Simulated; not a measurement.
# CH2 on Nb(110), hollow start, 2x2 cell: photoemission fingerprints, part 2 of 4

What would XPS and UPS show for CH2 on Nb(110), hollow start, 2x2 cell?

DFT, PBE, plane-wave PAW, default files, scalar-relativistic.

So far, work function, upper face (eV): step 2 (the clean face) 4.48.

## (3) Relaxation

System of this step: Nb16H2C. The cell holds 19 atoms: 2 H, 1 C and 16 Nb. Cell: a = 6.620 Å, b = 5.733 Å, c = 23.792 Å, α = 90.0°, β = 90.0°, γ = 54.7°. It derives from Nb. How the cell was made: adsorbate; added: CH2; site: hollow; coverage 0.25 monolayer; cell: 2x2; on one face. Regions: ad, 3 atoms (2 H and 1 C); L1, 4 atoms (4 Nb); L2, 4 atoms (4 Nb); L3, 4 atoms (4 Nb); rest, 4 atoms (4 Nb). Vacuum lies along c.

The cut or typed positions aren't at rest, and spectra shift with geometry, so the relaxation comes first. 8 atoms are held to stand for the bulk. A dipole correction cancels the field between unlike faces.

Contents of input.yaml:

```yaml
crystal:
  lattice:
    - [6.62, 0.0, 0.0]
    - [3.31, 4.6810468915, 0.0]
    - [0.0, 0.0, 23.7915703372]
  atoms:
    - { symbol: H, position: [0.325518182, 0.125, 0.684762296] }
    - { symbol: H, position: [0.051987702, 0.125, 0.684762296] }
    - { symbol: C, position: [0.187962891, 0.125, 0.658702646] }
    - { symbol: Nb, position: [0.0, 0.0, 0.610366198] }
    - { symbol: Nb, position: [0.5, 0.0, 0.610366198] }
    - { symbol: Nb, position: [0.0, 0.5, 0.610366198] }
    - { symbol: Nb, position: [0.5, 0.5, 0.610366198] }
    - { symbol: Nb, position: [0.75, 0.5, 0.511990033] }
    - { symbol: Nb, position: [0.25, 0.5, 0.511990033] }
    - { symbol: Nb, position: [0.75, 0.0, 0.511990033] }
    - { symbol: Nb, position: [0.25, 0.0, 0.511990033] }
    - { symbol: Nb, position: [0.0, 0.0, 0.413613869] }
    - { symbol: Nb, position: [0.5, 0.0, 0.413613869] }
    - { symbol: Nb, position: [0.0, 0.5, 0.413613869] }
    - { symbol: Nb, position: [0.5, 0.5, 0.413613869] }
    - { symbol: Nb, position: [0.75, 0.5, 0.315237704] }
    - { symbol: Nb, position: [0.25, 0.5, 0.315237704] }
    - { symbol: Nb, position: [0.75, 0.0, 0.315237704] }
    - { symbol: Nb, position: [0.25, 0.0, 0.315237704] }
kpoints:
  mp_grid: { grid: [6, 6, 1] }
scf:
  occupations: { method: fermi_dirac, width: 0.05 }
  n_extra_bands: 15
hamiltonian:
  xc: pbe
  pseudopotentials: { kind: paw }
output:
  forces: true
  write_potential: true
  volumetric_format: []
efield:
  axis: 3
  dipole_correction: true
relax:
  f_tol: 0.03
  max_steps: 45
  constraints: [{ sites: [11, 12, 13, 14, 15, 16, 17, 18] }]
```

The run is started by

```
> dft run input.yaml --threads 8 --pin off --max-ram 20480MiB --backend cpu --events-out ev --progress --plain --runs-dir out
```

Numbers of over 12 decimals in the logs are rounded to 6 here.

Log:

```text
[...]
Crystal: 19 atoms, lattice volume = 737.266 Å³
Basis set: ecut = 420 eV, 14431 PW (Γ), exchange–correlation on 90×80×320 points (8 copies of the dense FFT grid, shifted against one another)
Bands: 122, of which v1, the nominal top of the filled ones, is band 107 counted from 1 (106 counted from 0)
Symmetry: 1 space group operations
[...]
k-points: 20 of 36 (time reversal used)
[...]
SCF iter   1: F=—  HF=-73111.765034 eV  |F-HF|=—  |Δ(HF+E_count)|=         —  Δρ=9.90e-3  dr2=1.20e1  ethr=1.77e-3  p=0.085 e·Å  D=2.10e-2 V/Å  ΔV_dip=-0.50 eV  dr2_dipole=5.96e-3  V_vac-E_F(+/−)=4.36/4.86 eV  ⟨swp⟩=9.2  Hψ=11807  notcnv=0  defer=2
[...]
SCF iter   6: F=-73111.367450 eV  HF=-73111.367452 eV  |F-HF|=2.02e-6  |Δ(HF+E_count)|=   6.11e-6  Δρ=2.08e-5  dr2=6.89e-6  ethr=1.05e-8  p=0.114 e·Å  D=2.79e-2 V/Å  ΔV_dip=-0.66 eV  dr2_dipole=1.31e-8  V_vac-E_F(+/−)=3.87/4.53 eV  ⟨swp⟩=13.7  Hψ=25473  notcnv=0
SCF 1 converged in 6 iterations: F = -73111.367450 eV  dr2 = 6.89e-6
[...]
relax step   1: F+E_penalty+E_count = -73111.36745011 eV  Δ(F+E_penalty+E_count) = +0.000e0 eV  max|allowed force component| = 1.833e0 eV/Å  Δτ_max = 0.0000 Å  (6 SCF iters, dr2 threshold 2.25e-5 eV, accepted)
[...]
SCF iter   6: F=-73111.945600 eV  HF=-73111.945607 eV  |F-HF|=7.04e-6  |Δ(HF+E_count)|=   3.36e-5  Δρ=3.59e-5  dr2=2.09e-5  ethr=4.67e-8  p=0.108 e·Å  D=2.66e-2 V/Å  ΔV_dip=-0.63 eV  dr2_dipole=4.32e-8  V_vac-E_F(+/−)=3.90/4.53 eV  ⟨swp⟩=11.3  Hψ=24887  notcnv=0
SCF 2 converged in 6 iterations: F = -73111.945600 eV  dr2 = 2.09e-5
[...]
relax step   2: F+E_penalty+E_count = -73111.94559956 eV  Δ(F+E_penalty+E_count) = -5.781e-1 eV  max|allowed force component| = 4.828e-1 eV/Å  Δτ_max = 0.1949 Å  (6 SCF iters, dr2 threshold 1.00e-4 eV, accepted)
[...]
SCF iter   6: F=-73112.054958 eV  HF=-73112.054960 eV  |F-HF|=1.61e-6  |Δ(HF+E_count)|=   1.22e-5  Δρ=2.15e-5  dr2=6.77e-6  ethr=6.81e-9  p=0.102 e·Å  D=2.51e-2 V/Å  ΔV_dip=-0.60 eV  dr2_dipole=5.17e-7  V_vac-E_F(+/−)=3.94/4.53 eV  ⟨swp⟩=13.5  Hψ=25373  notcnv=0
SCF 3 converged in 6 iterations: F = -73112.054958 eV  dr2 = 6.77e-6
relax step   3: F+E_penalty+E_count = -73112.05495847 eV  Δ(F+E_penalty+E_count) = -1.094e-1 eV  max|allowed force component| = 3.923e-1 eV/Å  Δτ_max = 0.1931 Å  (6 SCF iters, dr2 threshold 1.46e-5 eV, accepted)
[... from here on, the SCF cycles and remarks between the steps are left out ...]
relax step   4: F+E_penalty+E_count = -73112.11458571 eV  Δ(F+E_penalty+E_count) = -5.963e-2 eV  max|allowed force component| = 3.625e-1 eV/Å  Δτ_max = 0.2000 Å  (6 SCF iters, dr2 threshold 1.07e-5 eV, accepted)
relax step   5: F+E_penalty+E_count = -73112.15618853 eV  Δ(F+E_penalty+E_count) = -4.160e-2 eV  max|allowed force component| = 1.187e-1 eV/Å  Δτ_max = 0.2000 Å  (5 SCF iters, dr2 threshold 8.68e-5 eV, accepted)
relax step   6: F+E_penalty+E_count = -73112.16367891 eV  Δ(F+E_penalty+E_count) = -7.490e-3 eV  max|allowed force component| = 1.539e-1 eV/Å  Δτ_max = 0.1692 Å  (7 SCF iters, dr2 threshold 1.51e-6 eV, accepted)
relax step   7: F+E_penalty+E_count = -73112.16778278 eV  Δ(F+E_penalty+E_count) = -4.104e-3 eV  max|allowed force component| = 3.746e-2 eV/Å  Δτ_max = 0.0336 Å  (6 SCF iters, dr2 threshold 2.54e-6 eV, accepted)
relax step   8: F+E_penalty+E_count = -73112.16762894 eV  Δ(F+E_penalty+E_count) = +1.538e-4 eV  max|allowed force component| = 1.612e-1 eV/Å  Δτ_max = 0.0086 Å  (6 SCF iters, rejected (line search))
relax step   9: F+E_penalty+E_count = -73112.16778291 eV  Δ(F+E_penalty+E_count) = -1.254e-7 eV  max|allowed force component| = 3.763e-2 eV/Å  Δτ_max = 0.0000 Å  (6 SCF iters, accepted)
relax step  10: F+E_penalty+E_count = -73112.16764703 eV  Δ(F+E_penalty+E_count) = +1.359e-4 eV  max|allowed force component| = 1.571e-1 eV/Å  Δτ_max = 0.0081 Å  (6 SCF iters, rejected (line search))
SCF iter   1: F=—  HF=-73112.168789 eV  |F-HF|=—  |Δ(HF+E_count)|=         —  Δρ=3.52e-4  dr2=1.14e-3  ethr=5.64e-6  p=0.114 e·Å  D=2.80e-2 V/Å  ΔV_dip=-0.67 eV  dr2_dipole=1.40e-4  V_vac-E_F(+/−)=3.86/4.53 eV  ⟨swp⟩=3.0  Hψ=4007  notcnv=0  defer=18
[...]
SCF iter   6: F=-73112.168016 eV  HF=-73112.168016 eV  |F-HF|=1.34e-8  |Δ(HF+E_count)|=   1.26e-7  Δρ=1.46e-6  dr2=4.01e-8  ethr=4.67e-11  p=0.113 e·Å  D=2.78e-2 V/Å  ΔV_dip=-0.66 eV  dr2_dipole=9.23e-11  V_vac-E_F(+/−)=3.87/4.53 eV  ⟨swp⟩=11.4  Hψ=19539  notcnv=0
SCF 11 converged in 6 iterations: F = -73112.168016 eV  dr2 = 4.01e-8
relax step  11: F+E_penalty+E_count = -73112.16801633 eV  Δ(F+E_penalty+E_count) = -2.334e-4 eV  max|allowed force component| = 1.409e-2 eV/Å  Δτ_max = 0.0039 Å  (6 SCF iters, accepted)
NSCF: frozen V_eff on 20 k-points
[...]
SCF converged after 6 iterations
Free energy (F): -73112.168016 eV
[...]
Internal energy: -73111.987884 eV  (E = F + TS)
E sigma→0 (E₀):  -73112.077950 eV
Entropy (-TS):   -0.180133 eV (-9.481 meV/atom)
Fermi energy:    4.742895 eV
Dipole field:    D = 0.027836 V/Å  (p = 0.113415 e·Å, saw-weighted, corrected)
Work function:   Φ+ = 3.8694 eV   Φ− = 4.5316 eV
[...]
--- Forces (eV/Å), atoms counted from 1 ---
  atom   1  H      0.00298100    -0.00232348    -0.00202681
  atom   2  H     -0.00316078    -0.00284135    -0.00304299
  atom   3  C      0.00020473    -0.00262969     0.00800878
  atom   4  Nb     0.00287132     0.00406641     0.00717987
  atom   5  Nb    -0.00269831     0.00393769     0.00712066
  atom   6  Nb     0.00019481    -0.00764330    -0.01408817
  atom   7  Nb     0.00008811    -0.00630319    -0.00168837
  atom   8  Nb     0.00160863    -0.00118656    -0.00204255
  atom   9  Nb    -0.00183046    -0.00116347    -0.00207711
  atom  10  Nb    -0.00019018     0.00486893     0.00100392
  atom  11  Nb     0.00005459    -0.00285131    -0.00048580
  atom  12  Nb     0.01226264     0.00231694    -0.47636516
  atom  13  Nb    -0.01236647     0.00264663    -0.47628409
  atom  14  Nb     0.00010150    -0.05706653    -0.32227031
  atom  15  Nb    -0.00012109     0.06739711    -0.31968481
  atom  16  Nb     0.00020162    -0.00045451     0.37703691
  atom  17  Nb    -0.00020962    -0.00042080     0.37725522
  atom  18  Nb    -0.00000697    -0.00102123     0.39405025
  atom  19  Nb     0.00000705     0.00073995     0.44836885
  max |Σ_I F_I| component: 6.82e-5 eV/Å
--- Band table (eV; the first three rows and the last of 20) ---
  k-point 0: bands = [... 103 lower, 4.8881, 4.9909, 5.0318, 5.0750, 5.2690, 5.3726, 5.5626, 6.3428, ... 11 higher]
  k-point 1: bands = [... 103 lower, 4.8159, 4.9813, 4.9945, 5.0198, 5.0935, 5.2284, 5.2305, 5.6717, ... 11 higher]
  k-point 2: bands = [... 103 lower, 4.5796, 4.7035, 4.7156, 4.8453, 4.9738, 4.9932, 4.9999, 5.1007, ... 11 higher]
  k-point 19: bands = [... 103 lower, 4.3182, 4.3263, 4.4288, 4.4435, 4.4653, 4.4789, 4.8554, 4.9639, ... 11 higher]
--- Relaxed structure (11 steps of the walk, 9 accepted, 0 SCFs on fresh bases) ---
  F+E_penalty+E_count = -73112.16801633 eV   max|allowed force component| = 1.409e-2 eV/Å
  atoms:
    - { symbol: H, position: [0.378731, 0.00403742, 0.697179] }
    - { symbol: H, position: [0.116651, 0.00542525, 0.697241] }
    - { symbol: C, position: [0.247519, 0.00487703, 0.667299] }
    - { symbol: Nb, position: [-0.00369551, 0.000522783, 0.608162] }
    - { symbol: Nb, position: [0.503039, 0.000611769, 0.608160] }
    - { symbol: Nb, position: [0.00553235, 0.488853, 0.606922] }
    - { symbol: Nb, position: [0.492842, 0.514204, 0.606782] }
    - { symbol: Nb, position: [0.749512, 0.500681, 0.512700] }
    - { symbol: Nb, position: [0.249781, 0.500675, 0.512699] }
    - { symbol: Nb, position: [0.749886, 0.000213757, 0.510865] }
    - { symbol: Nb, position: [0.249673, 0.000616979, 0.512617] }
    - { symbol: Nb, position: [0.0, 0.0, 0.413613869] }
    - { symbol: Nb, position: [0.500000, 0.0, 0.413613869] }
    - { symbol: Nb, position: [0.0, 0.500000, 0.413613869] }
    - { symbol: Nb, position: [0.5, 0.500000, 0.413613869] }
    - { symbol: Nb, position: [0.750000, 0.500000, 0.315237704] }
    - { symbol: Nb, position: [0.250000, 0.500000, 0.315237704] }
    - { symbol: Nb, position: [0.750000, 0.0, 0.315237704] }
    - { symbol: Nb, position: [0.250000, 0.0, 0.315237704] }
```

Run time: 4.2 min. Hardware: 8 threads of Arm Neoverse V2, shared host; peak memory 3.8 GiB; 33 min of CPU time.

Relaxation path:

```
step  energy less that of the first step (eV)  largest force component (eV/Å)
   1                                   0.0000                          1.8326
   2                                  -0.5782                          0.4828
   3                                  -0.6875                          0.3923
   4                                  -0.7471                          0.3625
   5                                  -0.7887                          0.1187
   6                                  -0.7962                          0.1539
   7                                  -0.8003                          0.0375
   8                                  -0.8002                          0.1612
   9                                  -0.8003                          0.0376
  10                                  -0.8002                          0.1571
  11                                  -0.8006                          0.0141
```

Relaxation steps 8, 10 were tried and not accepted.

The atoms that moved most (Å):

```
atom      dx      dy      dz  length
  H1  -0.048  -0.566   0.295   0.640
  H2   0.032  -0.560   0.297   0.634
  C3  -0.003  -0.562   0.205   0.598
 Nb7   0.000   0.066  -0.085   0.108
 Nb6   0.000  -0.052  -0.082   0.097
 Nb4  -0.023   0.002  -0.052   0.057
 Nb5   0.022   0.003  -0.052   0.057
Nb10   0.000   0.001  -0.027   0.027
```

This step gave:

```yaml
free_energy: -73112.1680 eV
energy_at_zero_smearing: -73112.0779 eV
smearing_term_ts: 0.1801 eV
fermi_energy: 4.743 eV
symmetry_operations: 1
work_function_upper_face: 3.869 eV
work_function_lower_face: 4.531 eV
```

The relaxation ends 42 meV an atom lower, with a largest force component of 0.014 eV/Å on the free atoms. For the work function, upper face, step 2 gave 4.48 eV; this run, with 19 atoms, gives 3.87 eV (-14 %).

## (4) Layer-resolved bands, DOS and potential

The main run: bands along the zone's path, each state's share in the top and middle regions, the DOS and the planar potential. The cell holds 4 small cells, so the bands are unfolded.

Contents of input.yaml:

```yaml
crystal:
  lattice:
    - [6.62, 0.0, 0.0]
    - [3.31, 4.6810468915, 0.0]
    - [0.0, 0.0, 23.7915703372]
  atoms:
    - { symbol: H, position: [0.3787308364, 0.0040374228, 0.6971793822] }
    - { symbol: H, position: [0.1166508269, 0.0054252534, 0.6972407118] }
    - { symbol: C, position: [0.2475187617, 0.0048770302, 0.6672991512] }
    - { symbol: Nb, position: [-0.0036955071, 0.000522783, 0.6081619475] }
    - { symbol: Nb, position: [0.5030385009, 0.0006117694, 0.6081601856] }
    - { symbol: Nb, position: [0.0055323511, 0.4888534797, 0.60692189] }
    - { symbol: Nb, position: [0.492841749, 0.5142037516, 0.6067824905] }
    - { symbol: Nb, position: [0.7495116296, 0.5006808243, 0.5127003068] }
    - { symbol: Nb, position: [0.2497810669, 0.5006745261, 0.5126986145] }
    - { symbol: Nb, position: [0.7498859226, 0.0002137571, 0.5108646605] }
    - { symbol: Nb, position: [0.2496733486, 0.0006169786, 0.5126172498] }
    - { symbol: Nb, position: [0.0, 0.0, 0.413613869] }
    - { symbol: Nb, position: [0.5, 0.0, 0.413613869] }
    - { symbol: Nb, position: [0.0, 0.5, 0.413613869] }
    - { symbol: Nb, position: [0.5, 0.5, 0.413613869] }
    - { symbol: Nb, position: [0.75, 0.5, 0.315237704] }
    - { symbol: Nb, position: [0.25, 0.5, 0.315237704] }
    - { symbol: Nb, position: [0.75, 0.0, 0.315237704] }
    - { symbol: Nb, position: [0.25, 0.0, 0.315237704] }
kpoints:
  mp_grid: { grid: [8, 8, 1] }
scf:
  occupations: { method: fermi_dirac, width: 0.05 }
  n_extra_bands: 21
hamiltonian:
  xc: pbe
  pseudopotentials: { kind: paw }
output:
  forces: true
  write_potential: true
  volumetric_format: []
  dos:
    projected:
      site_lists:
        adsorbate: [0, 1, 2]
        layer_1: [3, 4, 5, 6]
        layer_2: [7, 8, 9, 10]
        layer_3: [11, 12, 13, 14]
        other_layers: [15, 16, 17, 18]
    de: 0.05
    e_range: [-30, 12]
    method: { smearing: { sigma: 0.15, scheme: gaussian } }
  eigenstates:
    kpoints:
      - [0.0, 0.0, 0.0]
      - [-0.125, 0.0, 0.0]
      - [-0.25, 0.0, 0.0]
      - [-0.375, 0.0, 0.0]
      - [0.5, 0.0, 0.0]
      - [0.375, 0.0, 0.0]
      # [... 26 more points ...]
      - [-0.14285714, 0.14285714, 0.0]
      - [-0.07142857, 0.07142857, 0.0]
    e_range: [-8.0, 4.0]
    unfold:
      supercell_matrix: [[2, 0, 0], [0, 2, 0], [0, 0, 1]]
      layers:
        axis: 3
        edges: [0.147111, 0.438364, 0.438464, 0.560227, 0.560327, 0.865366]
efield:
  axis: 3
  dipole_correction: true
```

Log:

```text
[...]
Crystal: 19 atoms, lattice volume = 737.266 Å³
Basis set: ecut = 420 eV, 14431 PW (Γ), exchange–correlation on 90×80×320 points (8 copies of the dense FFT grid, shifted against one another)
Bands: 128, of which v1, the nominal top of the filled ones, is band 107 counted from 1 (106 counted from 0)
Symmetry: 1 space group operations
[...]
k-points: 34 of 64 (time reversal used)
[...]
SCF iter   1: F=—  HF=-73112.463867 eV  |F-HF|=—  |Δ(HF+E_count)|=         —  Δρ=9.27e-3  dr2=1.15e1  ethr=1.77e-3  p=0.133 e·Å  D=3.27e-2 V/Å  ΔV_dip=-0.78 eV  dr2_dipole=1.05e0  V_vac-E_F(+/−)=4.13/4.91 eV  ⟨swp⟩=8.1  Hψ=18690  notcnv=0  defer=62
[...]
SCF iter   9: F=-73112.120063 eV  HF=-73112.120063 eV  |F-HF|=2.14e-9  |Δ(HF+E_count)|=   5.64e-8  Δρ=8.09e-7  dr2=1.98e-8  ethr=4.67e-11  p=0.115 e·Å  D=2.81e-2 V/Å  ΔV_dip=-0.67 eV  dr2_dipole=6.14e-10  V_vac-E_F(+/−)=3.87/4.54 eV  ⟨swp⟩=10.1  Hψ=29351  notcnv=0
WARN: efield: at this solve's end the planar-averaged density reaches 1.03e-5 e/Å³ inside the ramp window [0.9142, 0.0983] (bound 1e-5 e/Å³), and -9.47e-7 e/Å³ on another of its planes; the window's nearer edge stands 5.16 Å from this solve's nearest atom along the axis. Its work functions, free energy, forces, stress, dipole, levels and responses can be off, and this figure does not tell by how much. A short vacuum, a low `basis.ecutwfc` or `basis.ecutrho_ratio` and negative occupations (`scf.occupations.method`) can put density there. See the manual's quickstart, § The vacuum guard
SCF 1 converged in 9 iterations: F = -73112.120063 eV  dr2 = 1.98e-8
[...]
efield: sawtooth ramp at fractional position 0.9562 (kept from the solve that this one continues, or follows in the run), width 0.1000; the density the first Hamiltonian is built on has a dipole p = 0.115 e·Å; the dipole correction subtracts the counter field D = 2.81e-2 V/Å, which shifts the + side's vacuum level by -0.67 eV against the − side's; the planar-averaged density in the ramp window peaks in size at 1.0e-5 e/Å³
[...]
SCF converged after 9 iterations
Free energy (F): -73112.120063 eV
[...]
Internal energy: -73111.927253 eV  (E = F + TS)
E sigma→0 (E₀):  -73112.023658 eV
Entropy (-TS):   -0.192810 eV (-10.148 meV/atom)
Fermi energy:    4.746436 eV
Dipole field:    D = 0.028112 V/Å  (p = 0.114540 e·Å, saw-weighted, corrected)
Work function:   Φ+ = 3.8683 eV   Φ− = 4.5370 eV
[...]
Vacuum region:   at the solve's end the planar-averaged density reaches 1.03e-5 e/Å³ inside the ramp window [0.9142, 0.0983] (bound 1e-5 e/Å³), and -9.47e-7 e/Å³ on another of its planes
[...]
--- Forces (eV/Å), atoms counted from 1 ---
  atom   1  H      0.00046624    -0.00227094    -0.00320544
  atom   2  H     -0.00065461    -0.00287060    -0.00422149
  atom   3  C      0.00019253    -0.00245116     0.00281846
  atom   4  Nb    -0.01094784     0.00238817    -0.00347613
  atom   5  Nb     0.01114358     0.00236016    -0.00349052
  atom   6  Nb     0.00032819     0.00817417    -0.02286869
  atom   7  Nb    -0.00001292    -0.01776686    -0.01216731
  atom   8  Nb     0.00132047    -0.00098586     0.02219877
  atom   9  Nb    -0.00156882    -0.00093448     0.02231753
  atom  10  Nb    -0.00020159     0.00350114     0.00370930
  atom  11  Nb     0.00003427    -0.00228614     0.03123095
  atom  12  Nb     0.01242893     0.00199525    -0.48728649
  atom  13  Nb    -0.01250665     0.00210728    -0.48721996
  atom  14  Nb     0.00011890    -0.06237416    -0.33370023
  atom  15  Nb    -0.00012861     0.07308174    -0.33216207
  atom  16  Nb     0.00001225    -0.00086223     0.38227318
  atom  17  Nb    -0.00003663    -0.00085181     0.38234552
  atom  18  Nb    -0.00000441    -0.00125776     0.41822385
  atom  19  Nb     0.00001773     0.00130387     0.42469040
  max |Σ_I F_I| component: 9.62e-6 eV/Å
--- Band table (eV; the first three rows and the last of 34) ---
  k-point 0: bands = [... 103 lower, 4.8915, 4.9913, 5.0367, 5.0768, 5.2719, 5.3744, 5.5657, 6.3464, ... 17 higher]
  k-point 1: bands = [... 103 lower, 4.8952, 4.9777, 4.9911, 5.0457, 5.1245, 5.2909, 5.3799, 5.8902, ... 17 higher]
  k-point 2: bands = [... 103 lower, 4.7233, 4.8302, 4.8418, 4.9052, 4.9545, 5.1172, 5.2101, 5.2402, ... 17 higher]
  k-point 33: bands = [... 103 lower, 4.3200, 4.3275, 4.4314, 4.4461, 4.4663, 4.4808, 4.8580, 4.9707, ... 17 higher]
```

Wall time 2.7 min (8 threads); peak memory 5.8 GiB; 21 min of CPU time.

Reading the cycles: dr2 is the Hartree energy of the density residual (eV), the measure of convergence; HF is the Harris–Foulkes estimate of the energy, which meets the free energy F at convergence.

This step gave:

* free energy: -73112.1201 eV
* energy at zero smearing: -73112.0237 eV
* smearing term TS: 0.1928 eV
* Fermi energy: 4.746 eV
* share of occupied states in no projected shell: 0.0076 of the occupied states in the window
* DOS at the Fermi level: 23.44 states/eV/cell
* work function, upper face: 3.868 eV
* work function, lower face: 4.537 eV

A(k,E), total over k along the path and E. Zero: Fermi level.

Values in eV⁻¹, 12 rows by 16 columns, each cell a mean:
```
1.3 0.8 1.7 1.7 3.7 2.6 1.2 1.2 1.0 1.6 1.6 2.8 1.8 1.5 1.4 1.6
1.8 1.0 2.5 4.1 4.9 2.5 0.9 1.8 0.9 3.0 4.1 1.7 1.5 2.0 2.2 1.8
1.5 3.9 4.5 3.9 4.7 1.5 1.7 1.7 4.3 4.4 4.2 5.6 2.8 2.1 2.8 1.6
2.3 4.0 2.7 1.9 1.8 2.0 1.7 2.7 4.0 2.3 2.0 3.0 3.9 3.0 3.4 2.1
2.8 1.2 1.0 1.1 0.8 1.8 1.4 2.5 1.0 1.1 1.0 1.1 2.9 4.5 4.0 3.1
2.1 2.0 1.0 0.2 1.6 3.4 2.3 2.1 2.0 0.7 0.3 1.6 3.1 2.6 2.2 2.3
2.5 2.0 1.7 2.0 1.6 1.9 3.5 2.5 1.8 1.9 2.0 1.6 0.7 0.4 0.5 2.1
0.3 0.6 1.1 1.2 0.8 0.2 0.5 0.3 0.8 1.1 1.2 0.8 0.1 0.1 0.1 0.3
0.1 0.3 1.0 0.9 0.9 0.4 0.2 0.2 0.4 1.1 1.0 0.7 0.3 0.3 0.2 0.1
0.1 0.1 0.3 0.9 0.1 0.1 0.2 0.1 0.1 0.5 0.8 0.1 0.0 0.0 0.0 0.1
0.3 0.2 0.2 0.2 0.2 0.2 0.3 0.3 0.2 0.2 0.2 0.2 0.2 0.2 0.3 0.3
0.1 0.1 0.1 0.1 0.1 0.1 0.1 0.1 0.1 0.1 0.1 0.1 0.1 0.1 0.1 0.1
```
Columns: k along the path (Å⁻¹) from 0 to 5.89 (not evenly spaced); rows upwards: E (eV) from -7.7 to 1.61.

A(k,E), top over k along the path and E. Zero: Fermi level.

Ten even steps from '0' (0.02 eV⁻¹) to '9' (1.68 eV⁻¹), each cell a mean:
```
321223364853331121334831211333
120132226510012014112433343321
121024468620113003557110212221
324245799643232424675424434533
234766558223323576667953233432
224654344421122565334573236522
245543332223334554334467665343
554334420222354433432133433445
221111111333222111111133455532
233310002333333320000225554443
322220012332232222001223311223
332122122233333213112232112123
333212321114433321332211100122
100111111001110001111000000001
000000000000000000000000000000
001321012311000231111322222100
000023231011101003323000000000
000001200000000000220000000000
000000000000000000000000000000
221111111111122111111111111222
111110000000011110000011111111
000000000000000000000000000000
```
Columns: k along the path (Å⁻¹) from 0 to 5.89 (not evenly spaced); rows upwards: E (eV) from -7.7 to 1.61.

[end of part 2 of 4]

[Logs are printed without paths, hosts, clocks, repeated set-up lines and the standing remarks that a program may print on its own settings, such as how far it seeks lower states.]

[Hosts, paths, dates, database ids (printed as entryN), source tags and the programs' standing remarks are cut or masked in the printed files.]

[Maps of the electrostatic potential energy from the program leave out the sawtooth potential of an applied field or a dipole correction, so their vacuum need not be flat; work functions include it.]
